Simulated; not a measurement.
# Changed inputs in constrained RPA: BaFeO3 (cubic perovskite) (Pm-3m), part 2 of 2

What does U in BaFeO3 (cubic perovskite) (Pm-3m) depend on besides the window?

Constrained RPA on LDA, plane waves, PAW.

So far. Step 3 (Changed: 2×2×2 mesh): On the Fe d shell, screening brings the on-site interaction from 24.5 eV down to U = 10.58 eV. Step 5 (Changed: accuracy high): On the Fe d shell, screening brings the on-site interaction from 24.4 eV down to U = 10.50 eV.

### Step 6. Changed: volume +6 %

The cell differs from the one that the last finished run ended in (a 3.794 → 3.869 Å, b 3.794 → 3.869 Å, c 3.794 → 3.869 Å).

File input.yaml:

```yaml
crystal:
  lattice:
    - [0.0, -3.8688079835, 0.0]
    - [0.0, 0.0, 3.8688079835]
    - [-3.8688079835, 0.0, 0.0]
  atoms:
    - { symbol: Ba, position: [0.0, 0.0, 0.0] }
    - { symbol: Fe, position: [0.5, 0.5, 0.5] }
    - { symbol: O, position: [0.5, 0.5, 0.0] }
    - { symbol: O, position: [0.5, 0.0, 0.5] }
    - { symbol: O, position: [0.0, 0.5, 0.5] }
kpoints:
  mp_grid: { grid: [6, 6, 6] }
hamiltonian:
  xc: lda
scf:
  occupations: { method: gaussian, width: 0.08 }
  n_extra_bands: 19
  max_iter: 150
  lower_state_search: "off"
output:
  crpa:
    kmesh: [4, 4, 4]
    target_bands: [v11, c3]
    projections: [{ species: Fe, l: d, shell: 3 }, { species: O, l: p, shell: 2 }]
  local_orbitals:
    kmesh: [8, 8, 8]
    orbitals: [{ species: Fe, l: d, shell: 3 }, { species: O, l: p, shell: 2 }]
    window: { bands: [v11, c3] }
    seedname: lo
```

Launch:

```sh
$ dft run input.yaml --threads 4 --pin off --max-ram 9216MiB --backend cpu --events-out ev --progress --plain --runs-dir out
```

Numbers of over 12 decimals in the logs are rounded to 6 here.

Log:

```text
[...]
Crystal: 5 atoms, lattice volume = 57.907 Å³
Basis set: ecut = 420 eV, 1141 PW (Γ)
Bands: 41, of which v1, the nominal top of the filled ones, is band 22 counted from 1 (21 counted from 0)
Symmetry: 48 space group operations
[...]
k-points: 20 of 216
[...]
screened: U = 7.0941 eV, U' = 5.7165 eV, J = 0.6836 eV
      screened, to within: U = 1.4e-2 eV, U' = 1.4e-2 eV, J = 1.5e-3 eV
      bare: V = 18.4185 eV, V' = 16.6578 eV, J = 0.8727 eV
    Site 4, 2P, 3 of 3 p orbitals (Wannier functions 12, 13, 14; wannier90's mr 1, 2, 3):
      screened: U = 7.0941 eV, U' = 5.7165 eV, J = 0.6836 eV
      screened, to within: U = 1.4e-2 eV, U' = 1.4e-2 eV, J = 1.5e-3 eV
      bare: V = 18.4185 eV, V' = 16.6578 eV, J = 0.8727 eV
[...]
[key lines of the parts left out:]
SCF converged after 7 iterations
Free energy (F): -11867.202487 eV
Fermi energy:    11.738783 eV
```

It took 2.7 min on 4 threads of Arm Neoverse V2, shared host; peak memory 0.75 GiB.

Numbers from this step:

```
U                                                 : 10.63 eV
U prime (inter-orbital)                           : 9.188 eV
J                                                 : 0.7257 eV
bare V                                            : 24.44 eV
bare J                                            : 0.8613 eV
stated bound on U                                 : 0.04149 eV
U over bare V                                     : 0.4350
electrons in the window                           : 22.00
head of the constrained inverse dielectric matrix : 0.3214
least eigenvalue of the projection's overlap      : 0.7729
target functions                                  : 14
bands in the sums                                 : 50
r.m.s. miss of the model bands                    : 1.28e-4 eV
width of the target bands                         : 10.51 eV
weight of the projected orbitals in the window    : 0.9380
```

On the Fe d shell, screening brings the on-site interaction from 24.4 eV down to U = 10.63 eV.

### Step 7. Changed: PBEsol

This step: constrained RPA on PBEsol, plane waves, PAW.

input.yaml, the sections that differ from step 6:

```yaml
crystal:
  lattice:
    - [0.0, -3.7943893, 0.0]
    - [0.0, 0.0, 3.7943893]
    - [-3.7943893, 0.0, 0.0]
  atoms:
    - { symbol: Ba, position: [0.0, 0.0, 0.0] }
    - { symbol: Fe, position: [0.5, 0.5, 0.5] }
    - { symbol: O, position: [0.5, 0.5, 0.0] }
    - { symbol: O, position: [0.5, 0.0, 0.5] }
    - { symbol: O, position: [0.0, 0.5, 0.5] }
hamiltonian:
  xc: pbesol
output:
  crpa:
    kmesh: [4, 4, 4]
    target_bands: [v11, c3]
    projections: [{ species: Fe, l: d, shell: 3 }, { species: O, l: p, shell: 2 }]
# kpoints, scf: as in step 6
```

Log:

```text
[...]
Crystal: 5 atoms, lattice volume = 54.629 Å³
Basis set: ecut = 420 eV, 1045 PW (Γ)
Bands: 41, of which v1, the nominal top of the filled ones, is band 22 counted from 1 (21 counted from 0)
Symmetry: 48 space group operations
[...]
k-points: 20 of 216
[...]
screened: U = 7.0344 eV, U' = 5.6642 eV, J = 0.6809 eV
      screened, to within: U = 1.4e-2 eV, U' = 1.4e-2 eV, J = 1.5e-3 eV
      bare: V = 18.3300 eV, V' = 16.5762 eV, J = 0.8699 eV
    Site 4, 2P, 3 of 3 p orbitals (Wannier functions 12, 13, 14; wannier90's mr 1, 2, 3):
      screened: U = 7.0344 eV, U' = 5.6642 eV, J = 0.6809 eV
      screened, to within: U = 1.4e-2 eV, U' = 1.4e-2 eV, J = 1.5e-3 eV
      bare: V = 18.3300 eV, V' = 16.5762 eV, J = 0.8699 eV
[...]
[key lines of the parts left out:]
SCF converged after 7 iterations
Free energy (F): -11995.502763 eV
Fermi energy:    13.043227 eV
```

Elapsed: 2.6 min, on 4 threads; peak memory 0.72 GiB.

This step gave:

```
U                                                 : 10.53 eV
U prime (inter-orbital)                           : 9.087 eV
J                                                 : 0.7252 eV
bare V                                            : 24.42 eV
bare J                                            : 0.8609 eV
stated bound on U                                 : 0.03915 eV
U over bare V                                     : 0.4312
electrons in the window                           : 22.00
head of the constrained inverse dielectric matrix : 0.3140
least eigenvalue of the projection's overlap      : 0.7510
target functions                                  : 14
bands in the sums                                 : 50
width of the target bands                         : 11.23 eV
weight of the projected orbitals in the window    : 0.9317
```

On the Fe d shell, screening brings the on-site interaction from 24.4 eV down to U = 10.53 eV.

### Step 8. Side by side

Times are wall times on 4 threads of Arm Neoverse V2, shared host, good to a factor of about two.

```
          run  bare V (eV)  U (eV)  J (eV)  bound on U (eV)  width (eV)     time
target window        24.39  10.490   0.723           0.0389       11.19  3.3 min
   2×2×2 mesh        24.52  10.578   0.726           0.0192       11.19     17 s
accuracy high        24.39  10.504   0.724           0.0017       11.19  6.2 min
  volume +6 %        24.44  10.632   0.726           0.0415       10.51  2.7 min
       PBEsol        24.42  10.530   0.725           0.0392       11.23  2.6 min
```

### Step 9. Outcome

```yaml
target_window: U 10.49 eV, J 0.72 eV
2x2x2_mesh: U 10.58 eV, J 0.73 eV
accuracy_high: U 10.50 eV, J 0.72 eV
volume_plus_6: U 10.63 eV, J 0.73 eV
pbesol: U 10.53 eV, J 0.73 eV
```

In words: 2×2×2 mesh moves U by +0.09 eV at 0.085 times the time. Accuracy high moves U by +0.01 eV (within the solver's bounds, for the mean over orbitals). Volume +6 % moves U by +0.14 eV. PBEsol moves U by +0.04 eV (within the solver's bounds, for the mean over orbitals). The printed bound covers the solver alone, not the mesh, and no denser mesh than the base was run. The parent state is non-magnetic and the interaction static (zero frequency); U depends on the window and the orbitals, so it belongs to this model alone. A window that holds the anion p bands defines a model with explicit ligands; its U belongs to that model and is not the U of DFT+U.

[Paths, hosts, dates, memory and timing lines, banners, echoed tables and standing remarks are left out of the program output.]

[Logs are printed without paths, hosts, clocks, repeated set-up lines and the standing remarks that a program may print on its own settings, such as how far it seeks lower states.]

[Runs of the session that timed out or met a known fault of the program may be left out.]

[Hosts, paths, dates, database ids (printed as entryN), source tags and the programs' standing remarks are cut or masked in the printed files.]
